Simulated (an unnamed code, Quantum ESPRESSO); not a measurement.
## The valence band of MoS2 as photoemission sees it

What would valence photoemission of MoS2 look like, and what sets its shape?

Program: the unnamed code and Quantum ESPRESSO 7.5. Level of theory: DFT, LDA, plane-wave PAW, default files, scalar-relativistic, in the first sound run; inputs show where later runs differ. Results are calculated unless marked as measured.

This is a report of a sequence of runs, with most program output left out.

**1. Set-up**

Symmetry: R3m, No. 160, trigonal system. The conventional cell has a = 3.160 Å, b = 3.160 Å, c = 18.450 Å, α = 90.00°, β = 90.00°, γ = 120.00°. Nearest to Mo lie 6 S at 2.39 Å. Nearest to S lie 3 Mo at 2.39 Å. S has 3 Mo at 2.39 Å nearest. Farther neighbours and most contacts between anions are not listed.

**2. The base run**

The base run gives the projected DOS, from which the spectra are built. The DOS is taken on a denser mesh than the density.

input.yaml reads:

```yaml
crystal:
  lattice:
    - [1.58, 0.9122134253, 6.15]
    - [-1.58, 0.9122134253, 6.15]
    - [0.0, -1.8244268506, 6.15]
  atoms:
    - { symbol: Mo, position: [0.0, 0.0, 0.0] }
    - { symbol: S, position: [0.417, 0.417, 0.417] }
    - { symbol: S, position: [0.25, 0.25, 0.25] }
kpoints:
  mp_grid: { grid: [10, 10, 10] }
  band_path:
    path:
      - [[0.0, 0.0, 0.0], [0.5, 0.5, 0.5], [0.818666, 0.181334, 0.5]]
      - [[0.5, -0.181334, 0.181334], [0.5, 0.0, 0.0], [0.0, 0.0, 0.0], [0.340667, -0.340667, 0.0]]
      - [[0.659333, 0.0, 0.340667], [0.5, 0.0, 0.5], [0.0, 0.0, 0.0]]
    npoints: 12
scf:
  occupations: { method: fermi_dirac, width: 0.02 }
  n_extra_bands: 10
hamiltonian:
  xc: lda
  pseudopotentials: { kind: paw }
output:
  forces: true
  stress: true
  dos:
    projected: true
    de: 0.05
    e_range: [-30, 12]
    nscf_kmesh: { grid: [18, 18, 18] }
  fatbands: true
```

Started as:

```sh
dft run input.yaml --threads 2 --pin off --max-ram 6144MiB --backend cpu --events-out ev --progress --plain --runs-dir out
```

Elapsed: 36 s, on 2 threads of Arm Neoverse V1, shared host; peak memory 0.55 GiB.

Numbers from this step:

* free energy: -6584.8705 eV
* Fermi energy: 11.29 eV
* symmetry operations: 6
* pressure: -2.427 GPa
* gap on the k-mesh: 0.8759 eV
* zero of energy: valence-band maximum
* share of occupied states in no projected shell: 0.011 of the occupied states in the window
* gap on the path: 0.855 eV
* least direct gap on the path: 1.707 eV
* valence top on path: 0 eV

Electronic bands along the path, in eV, zero at the valence-band maximum; v1 is the highest filled band, c1 the lowest empty one:

| point | v4 | v3 | v2 | v1 | c1 | c2 | c3 | c4 |
| --- | --- | --- | --- | --- | --- | --- | --- | --- |
| Γ | -2.36 | -2.36 | -1.27 | -1.22 | 1.99 | 1.99 | 2.43 | 2.43 |
| halfway | -2.66 | -2.35 | -2.35 | -0.29 | 2.03 | 2.03 | 2.37 | 2.37 |
| T | -3.52 | -2.34 | -2.34 | 0.00 | 2.09 | 2.09 | 2.29 | 2.29 |
| halfway | -4.10 | -2.83 | -1.94 | -1.56 | 1.41 | 1.74 | 2.15 | 3.51 |
| H2 | -4.40 | -3.81 | -2.81 | -0.84 | 0.93 | 2.22 | 2.97 | 4.18 |
| jump to H0 | -4.40 | -3.81 | -2.81 | -0.84 | 0.93 | 2.22 | 2.97 | 4.18 |
| halfway | -3.87 | -3.18 | -2.55 | -1.15 | 1.32 | 2.23 | 2.60 | 3.93 |
| L | -4.09 | -2.35 | -1.67 | -1.53 | 1.54 | 1.96 | 3.38 | 3.46 |
| halfway | -3.38 | -2.61 | -1.68 | -1.55 | 1.16 | 1.75 | 2.52 | 3.01 |
| Γ | -2.36 | -2.36 | -1.27 | -1.22 | 1.99 | 1.99 | 2.43 | 2.43 |
| halfway | -3.81 | -2.79 | -1.60 | -1.55 | 0.85 | 1.74 | 2.23 | 3.62 |
| S0 | -4.41 | -3.73 | -2.87 | -0.82 | 0.90 | 2.22 | 2.95 | 4.19 |
| jump to S2 | -4.41 | -3.73 | -2.87 | -0.82 | 0.90 | 2.22 | 2.95 | 4.19 |
| halfway | -4.09 | -3.25 | -2.76 | -1.09 | 1.44 | 2.36 | 2.96 | 3.53 |
| F | -4.02 | -2.93 | -1.85 | -1.34 | 1.49 | 2.08 | 2.91 | 3.89 |
| halfway | -3.34 | -2.65 | -2.00 | -1.41 | 1.30 | 1.60 | 2.48 | 3.17 |
| Γ | -2.36 | -2.36 | -1.27 | -1.22 | 1.99 | 1.99 | 2.43 | 2.43 |

Of the projections kept (Mo s, Mo d, S s, S p, not projected), the largest for each band there; the rest of the weight can lie on other orbitals:

| point | v4 | v3 | v2 | v1 | c1 | c2 | c3 | c4 |
| --- | --- | --- | --- | --- | --- | --- | --- | --- |
| Γ | Mo d 0.57 | Mo d 0.57 | S p 0.65 | S p 0.65 | S p 0.57 | S p 0.57 | S p 0.67 | S p 0.67 |
| T | Mo d 0.67 | Mo d 0.58 | Mo d 0.58 | Mo d 0.56 | S p 0.58 | S p 0.58 | S p 0.67 | S p 0.67 |
| H2 | S p 0.64 | S p 0.88 | S p 0.71 | Mo d 0.79 | Mo d 0.79 | Mo d 0.47 | Mo d 0.58 | Mo d 0.53 |
| H0 | S p 0.64 | S p 0.88 | S p 0.71 | Mo d 0.79 | Mo d 0.79 | Mo d 0.47 | Mo d 0.58 | Mo d 0.53 |
| L | Mo d 0.52 | S p 0.78 | S p 0.89 | Mo d 0.52 | Mo d 0.91 | Mo d 0.74 | Mo d 0.42 | S p 0.51 |
| Γ | Mo d 0.57 | Mo d 0.57 | S p 0.65 | S p 0.65 | S p 0.57 | S p 0.57 | S p 0.67 | S p 0.67 |

The DOS has structure finer than the step of the table below, so its rows give means over 1 eV, whole bins alone (the curve runs from -16.6 to 9.73 eV). Peaks (eV: height): total -12.9: 5.21, -4.0: 4.55, 1.5: 4.80, 2.1: 5.20; S 3p -6.3: 2.37, -4.7: 2.46, -4.0: 2.72, -2.8: 2.45; Mo 4d -4.1: 1.67, -1.6: 2.42, 1.5: 3.47, 2.1: 2.82; S 3s -12.9: 4.15; Mo 5p* 8.4: 2.50, 9.6: 3.53.

* holds the states left over by the projection beside any projected weight of its own. Table of DOS by E, zero at the valence-band maximum; means over each step; values in states/eV/cell:

| E (eV) | total | S 3p | Mo 4d | S 3s | Mo 5p* | Mo 5s |
| --- | --- | --- | --- | --- | --- | --- |
| -16 | 0 | 0 | 0 | 0 | 0 | 0 |
| -15 | 0.236 | 0.00594 | 0.00164 | 0.134 | 9.5e-4 | 0.0932 |
| -14 | 0.777 | 0.0337 | 0.0283 | 0.548 | 0.00906 | 0.157 |
| -13 | 2.99 | 0.0763 | 0.408 | 2.40 | 0.0288 | 0.0654 |
| -12 | 0 | 0 | 0 | 0 | 0 | 0 |
| -11 | 0 | 0 | 0 | 0 | 0 | 0 |
| -10 | 0 | 0 | 0 | 0 | 0 | 0 |
| -9 | 0 | 0 | 0 | 0 | 0 | 0 |
| -8 | 0 | 0 | 0 | 0 | 0 | 0 |
| -7 | 0.354 | 0.231 | 0.0853 | 0.0120 | 0.00528 | 0.0200 |
| -6 | 2.52 | 1.56 | 0.797 | 0.0520 | 0.0380 | 0.0679 |
| -5 | 2.15 | 1.32 | 0.589 | 0.137 | 0.0414 | 0.0579 |
| -4 | 2.73 | 1.64 | 0.939 | 0.0813 | 0.0472 | 0.0275 |
| -3 | 2.35 | 1.44 | 0.801 | 0.0462 | 0.0506 | 0.00881 |
| -2 | 2.47 | 1.61 | 0.733 | 0.0573 | 0.0571 | 0.0147 |
| -1 | 1.37 | 0.504 | 0.804 | 0.0243 | 0.0302 | 0.00991 |
| 0 | 0.0612 | 0.0245 | 0.0324 | 0.00312 | 8.1e-4 | 3.2e-4 |
| 1 | 1.30 | 0.366 | 0.853 | 0.0210 | 0.0435 | 0.0160 |
| 2 | 3.74 | 1.31 | 2.17 | 0.0842 | 0.147 | 0.0400 |
| 3 | 1.72 | 0.730 | 0.811 | 0.0599 | 0.117 | 0.00551 |
| 4 | 1.23 | 0.528 | 0.567 | 0.0732 | 0.0616 | 0.00410 |
| 5 | 0.116 | 0.00706 | 0.00456 | 0.00261 | 0.0622 | 0.0391 |
| 6 | 0.820 | 0.0555 | 0.0260 | 0.0357 | 0.492 | 0.211 |
| 7 | 1.37 | 0.0859 | 0.0322 | 0.0645 | 0.935 | 0.252 |
| 8 | 2.25 | 0.0958 | 0.0492 | 0.0476 | 1.83 | 0.225 |
| 9 | 2.19 | 0.0616 | 0.0454 | 0.0256 | 1.95 | 0.109 |

Sums over each group's atoms; a table of it gives point samples, which can step over narrow peaks. DOS of the group against E, zero at the valence-band maximum; values in states/eV:

| E (eV) | Mo1: Mo 4d | S2: S 3p | S3: S 3p | S2: S 3s | S3: S 3s | Mo1: Mo 5s |
| --- | --- | --- | --- | --- | --- | --- |
| -16 | 0 | 0 | 0 | 0 | 0 | 0 |
| -14 | 0.0205 | 0.0150 | 0.0151 | 0.211 | 0.214 | 0.158 |
| -12 | 0 | 0 | 0 | 0 | 0 | 0 |
| -10 | 0 | 0 | 0 | 0 | 0 | 0 |
| -8 | 0 | 0 | 0 | 0 | 0 | 0 |
| -6 | 0.925 | 0.834 | 0.845 | 0.0240 | 0.0234 | 0.0798 |
| -4 | 1.36 | 1.17 | 1.18 | 0.0451 | 0.0440 | 0.0191 |
| -2 | 0.314 | 0.867 | 0.822 | 0.0195 | 0.0183 | 0.00434 |
| 0 | 0.0159 | 0.00545 | 0.00560 | 7.9e-4 | 7.8e-4 | 2.0e-4 |
| 2 | 2.49 | 0.774 | 0.752 | 0.0458 | 0.0454 | 0.0570 |
| 4 | 0.565 | 0.218 | 0.216 | 0.0511 | 0.0517 | 0.00459 |
| 6 | 0.0284 | 0.0318 | 0.0286 | 0.0184 | 0.0178 | 0.231 |
| 8 | 0.0454 | 0.0446 | 0.0439 | 0.0179 | 0.0193 | 0.206 |

This run's widths, added to any smearing of the DOS itself: Gaussian 0.2 eV, Lorentzian 0.1 eV plus 0.08 an eV of depth. Intensity against binding energy, zero at the valence-band maximum; values in % of the maximum within 13 eV:

| binding energy (eV) | 21.2 eV | 40.8 eV | 60 eV | 1486.7 eV | 8047.8 eV |
| --- | --- | --- | --- | --- | --- |
| -1 | 1.37 | 1.34 | 1.74 | 1.66 | 0.669 |
| 0 | 4.34 | 4.26 | 4.86 | 4.77 | 1.64 |
| 1 | 51.0 | 51.5 | 48.8 | 50.7 | 14.1 |
| 2 | 51.0 | 42.9 | 74.2 | 57.3 | 17.5 |
| 3 | 61.0 | 56.1 | 74.7 | 64.8 | 18.9 |
| 4 | 79.9 | 73.5 | 99.1 | 86.9 | 27.4 |
| 5 | 49.2 | 44.6 | 66.7 | 58.3 | 22.4 |
| 6 | 54.0 | 49.1 | 69.2 | 59.5 | 19.7 |
| 7 | 13.2 | 12.0 | 18.0 | 15.8 | 6.25 |
| 8 | 3.08 | 3.17 | 4.88 | 4.93 | 2.80 |
| 9 | 1.48 | 1.94 | 3.26 | 3.96 | 3.06 |
| 10 | 0.899 | 1.86 | 3.48 | 5.01 | 4.66 |
| 11 | 0.611 | 2.83 | 5.74 | 9.22 | 9.38 |
| 12 | - | 8.07 | 16.8 | 28.5 | 29.8 |
| 13 | - | 25.0 | 54.5 | 93.6 | 99.7 |
| 14 | - | 10.3 | 25.9 | 45.2 | 51.1 |
| 15 | - | 3.69 | 9.77 | 17.2 | 20.2 |
| 16 | - | 1.52 | 3.71 | 6.35 | 7.19 |

Maxima picked by a test of local sharpness, so broad peaks and shoulders can be missing; peaks within 0.45 eV of a curve's cut are left out. Valence peaks, by row:

| photon energy (eV) | binding energy (eV) | height (% of the maximum within 13 eV) | main shell | its share (%) |
| --- | --- | --- | --- | --- |
| 21.2 | 6.043 | 54.36 | Mo 4d | 70.5 |
| 21.2 | 4.593 | 65.08 | Mo 4d | 69.41 |
| 21.2 | 3.993 | 80.67 | Mo 4d | 72.55 |
| 21.2 | 2.743 | 72.37 | Mo 4d | 68.2 |
| 21.2 | 1.493 | 100 | Mo 4d | 85.64 |
| 40.8 | 12.99 | 25.15 | Mo 4d | 54.48 |
| 40.8 | 6.043 | 49.38 | Mo 4d | 84.59 |
| 40.8 | 4.593 | 59.47 | Mo 4d | 82.72 |
| 40.8 | 3.993 | 74.27 | Mo 4d | 85.78 |
| 40.8 | 2.743 | 64.52 | Mo 4d | 83.27 |
| 40.8 | 1.493 | 100 | Mo 4d | 93.17 |
| 60 | 13.04 | 54.72 | S 3s | 80.61 |
| 60 | 6.043 | 69.46 | S 3p | 58.18 |
| 60 | 4.643 | 87.98 | S 3p | 57.27 |
| 60 | 3.993 | 100 | S 3p | 55.81 |
| 60 | 2.643 | 96.74 | S 3p | 63.04 |
| 60 | 1.543 | 98.22 | Mo 4d | 60.13 |
| 1487 | 13.04 | 94.03 | S 3s | 86.16 |
| 1487 | 6.043 | 59.76 | Mo 4d | 58.19 |
| 1487 | 4.643 | 78.17 | Mo 4d | 52.19 |
| 1487 | 3.993 | 87.61 | Mo 4d | 60.53 |
| 1487 | 2.693 | 79.64 | Mo 4d | 55.07 |
| 1487 | 1.493 | 100 | Mo 4d | 77.56 |
| 8048 | 13.04 | 100.3 | S 3s | 94.75 |
| 8048 | 6.043 | 19.8 | Mo 4d | 40.73 |
| 8048 | 4.643 | 31.45 | S 3s | 39.38 |
| 8048 | 4.043 | 27.61 | Mo 4d | 43.83 |
| 8048 | 2.643 | 24.62 | Mo 4d | 40.05 |
| 8048 | 1.543 | 28.14 | Mo 4d | 63.02 |

The intensity has structure finer than the step of the table below, so its rows give means over 1 eV, whole bins alone (the curve runs from -16.6 to 1.43 eV). Peaks (eV: height): Mo L-beta2 -3.7: 100.0; S K-beta -2.5: 100.0; S K-beta, E along x -3.9: 97.6; S K-beta, E along y -3.9: 97.6; S K-beta, E along z -4.6: 101, -2.3: 126.

Shapes are the site's partial DOS without matrix elements, which overweights lines from ligand s bands. The intensity by emission energy less the core level's binding energy, zero at the valence-band maximum; means over each step; values in % of the unpolarised maximum:

| emission energy less the core level's binding energy (eV) | Mo L-beta2 | S K-beta | S K-beta, E along x | S K-beta, E along y | S K-beta, E along z | S L2,3 |
| --- | --- | --- | --- | --- | --- | --- |
| -16 | 4.61 | 0.901 | 0.848 | 0.848 | 1.01 | 7.01 |
| -15 | 7.43 | 1.48 | 1.36 | 1.36 | 1.73 | 19.4 |
| -14 | 12.7 | 2.56 | 2.33 | 2.33 | 3.01 | 52.8 |
| -13 | 17.1 | 3.13 | 2.82 | 2.82 | 3.76 | 90.2 |
| -12 | 14.3 | 2.35 | 2.20 | 2.20 | 2.66 | 35.1 |
| -11 | 10.6 | 2.27 | 2.24 | 2.24 | 2.32 | 9.78 |
| -10 | 10.3 | 2.98 | 3.02 | 3.02 | 2.89 | 4.45 |
| -9 | 13.2 | 4.71 | 4.85 | 4.85 | 4.43 | 2.61 |
| -8 | 21.3 | 9.67 | 10.1 | 10.1 | 8.85 | 1.89 |
| -7 | 40.5 | 30.7 | 32.7 | 32.7 | 26.6 | 2.47 |
| -6 | 65.6 | 65.0 | 70.9 | 70.9 | 53.3 | 4.45 |
| -5 | 83.5 | 78.2 | 75.0 | 75.0 | 84.4 | 9.00 |
| -4 | 97.9 | 90.4 | 93.5 | 93.5 | 84.2 | 7.47 |
| -3 | 98.3 | 89.9 | 89.4 | 89.4 | 90.8 | 4.48 |
| -2 | 96.1 | 86.3 | 71.7 | 71.7 | 115 | 4.77 |
| -1 | 77.3 | 40.2 | 31.2 | 31.2 | 58.1 | 2.45 |
| 0 | 38.1 | 11.3 | 8.70 | 8.70 | 16.4 | 0.693 |

Sums over each group's atoms; left-over states aren't shared out by site. Site centres, by row:

| group | element | shell | occupied states | centre of occupied part (eV) | centre up to the window's top (eV) |
| --- | --- | --- | --- | --- | --- |
| Mo1 | Mo | 5s | 0.5229 | -10.42 | 0.7877 |
| Mo1 | Mo | 4d | 5.219 | -4.289 | -1.134 |
| S2 | S | 3s | 1.75 | -12.15 | -10.34 |
| S2 | S | 3p | 4.224 | -3.97 | -2.036 |
| S3 | S | 3s | 1.748 | -12.15 | -10.32 |
| S3 | S | 3p | 4.22 | -3.976 | -2.029 |

Window up to 9.7 eV. Shell moments, by row:

| element | shell | occupied states an atom | centre of occupied part (eV) | rms width of occupied part (eV) | centre up to the window's top (eV) | rms width up to the window's top (eV) |
| --- | --- | --- | --- | --- | --- | --- |
| Mo | 5s | 0.5229 | -10.42 | 4.638 | 0.7877 | 8.877 |
| Mo | 5p* | 0.3094 | -4.743 | 3.579 | 7.392 | 3.19 |
| Mo | 4d | 5.219 | -4.289 | 3.119 | -1.134 | 4.176 |
| S | 3s | 1.749 | -12.15 | 3.061 | -10.33 | 6.049 |
| S | 3p | 4.222 | -3.973 | 1.944 | -2.033 | 3.656 |

Shapes are the site's partial DOS without matrix elements, which overweights lines from ligand s bands. Emission peaks, by row:

| line | energy (eV) | height (%) |
| --- | --- | --- |
| Mo L-beta2 | -12.89 | 17.62 |
| Mo L-beta2 | -3.643 | 100 |
| S K-beta | -4.093 | 93 |
| S K-beta | -2.493 | 100 |
| S K-beta, E along x | -5.843 | 75.73 |
| S K-beta, E along x | -3.893 | 97.77 |
| S K-beta, E along x | -2.743 | 90.61 |
| S K-beta, E along y | -5.843 | 75.73 |
| S K-beta, E along y | -3.893 | 97.77 |
| S K-beta, E along y | -2.743 | 90.61 |
| S K-beta, E along z | -4.593 | 101.1 |
| S K-beta, E along z | -2.293 | 126.6 |
| S L2,3 | -13.04 | 100 |
| S L2,3 | -4.643 | 12.32 |
| S L2,3 | -2.543 | 6.263 |

Broadened DOS, unweighted empty DOS against E, zero at the valence-band maximum; read off at these points:

| E (eV) | broadened DOS, unweighted empty DOS (states/eV/cell) |
| --- | --- |
| -0.97 | 0 |
| -0.67 | 0 |
| -0.47 | 0 |
| -0.17 | 0 |
| 0.03 | 2.0e-5 |
| 0.13 | 1.3e-4 |
| 0.43 | 0.0128 |
| 0.63 | 0.107 |
| 0.93 | 0.800 |
| 1.23 | 2.26 |
| 1.53 | 3.54 |
| 1.73 | 3.87 |
| 1.93 | 4.03 |
| 2.03 | 4.01 |
| 2.33 | 3.20 |
| 2.53 | 2.52 |
| 2.83 | 1.96 |
| 3.13 | 1.50 |
| 3.43 | 1.75 |
| 3.63 | 2.03 |
| 3.93 | 1.42 |
| 4.23 | 0.473 |
| 4.53 | 0.0554 |
| 4.73 | 0.0135 |
| 5.03 | 0.0902 |
| 5.33 | 0.310 |
| 5.63 | 0.564 |
| 5.83 | 0.731 |
| 6.13 | 0.929 |
| 6.43 | 0.937 |
| 6.63 | 0.944 |
| 6.93 | 1.23 |
| 7.23 | 1.73 |
| 7.53 | 2.10 |
| 7.73 | 2.21 |
| 8.03 | 2.17 |
| 8.33 | 2.36 |
| 8.63 | 2.59 |
| 8.83 | 2.39 |
| 9.13 | 1.89 |

Recipe: projected DOS times atomic cross section and asymmetry factor (unpolarised light, 54.7° from the beam), occupied states only, Fermi edge at 300 K, a Lorentzian width of 0.1 eV growing by 0.08 eV per eV of binding energy, and a resolution of 0.2 eV. Curves are cut 10 eV under the photon energy, above any shell that the free atom's threshold puts out of reach, or at the lower edge of the window: 11.2 eV at 21.2 eV, 16.6 eV at 40.8 eV, 16.6 eV at 60 eV, 16.6 eV at 1486.7 eV and 16.6 eV at 8047.8 eV. A star in tables and legends marks shells that hold the states left over by the projection (1.1 % of the filled ones), a stand-in for orbitals that the files don't project on. Matrix elements of the solid and inelastic losses aren't modelled, nor non-dipole terms, which matter above 3 keV.

How the area divides among the shells (%):

| shell | 21.2 eV | 40.8 eV | 60 eV | 1486.7 eV | 8047.8 eV |
| --- | --- | --- | --- | --- | --- |
| Mo 5s | 0.0 | 0.1 | 0.3 | 1.1 | 5.2 |
| Mo 4d | 72.7 | 81.2 | 35.5 | 43.5 | 17.2 |
| S 3s | 0.0 | 7.2 | 19.5 | 33.8 | 67.8 |
| S 3p | 27.2 | 11.4 | 44.6 | 21.4 | 9.3 |

Cross sections used, in Mb an electron:

| shell | 21.2 eV | 40.8 eV | 60 eV | 1486.7 eV | 8047.8 eV |
| --- | --- | --- | --- | --- | --- |
| Mo 5s | 0.022 | 0.027 | 0.023 | 2.2e-4 | 7.6e-6 |
| Mo 4d | 5.0 | 1.6 | 0.24 | 8.4e-4 | 2.5e-6 |
| S 3s | - | 0.21 | 0.19 | 9.8e-4 | 1.5e-5 |
| S 3p | 1.1 | 0.14 | 0.18 | 2.5e-4 | 8.4e-7 |

At this level the gap is 0.85 eV on the path.

[end of part 1 of 3]

[Logs are printed without paths, hosts, clocks, repeated set-up lines and the standing remarks that a program may print on its own settings, such as how far it seeks lower states.]

[Hosts, paths, dates, database ids (printed as entryN), source tags and the programs' standing remarks are cut or masked in the printed files.]

[Maps of the electrostatic potential energy from the unnamed code leave out the sawtooth potential of an applied field or a dipole correction, so their vacuum need not be flat; work functions include it.]

[Peak lists hold at most the 14 tallest peaks of each spectrum; further lines can be left out.]
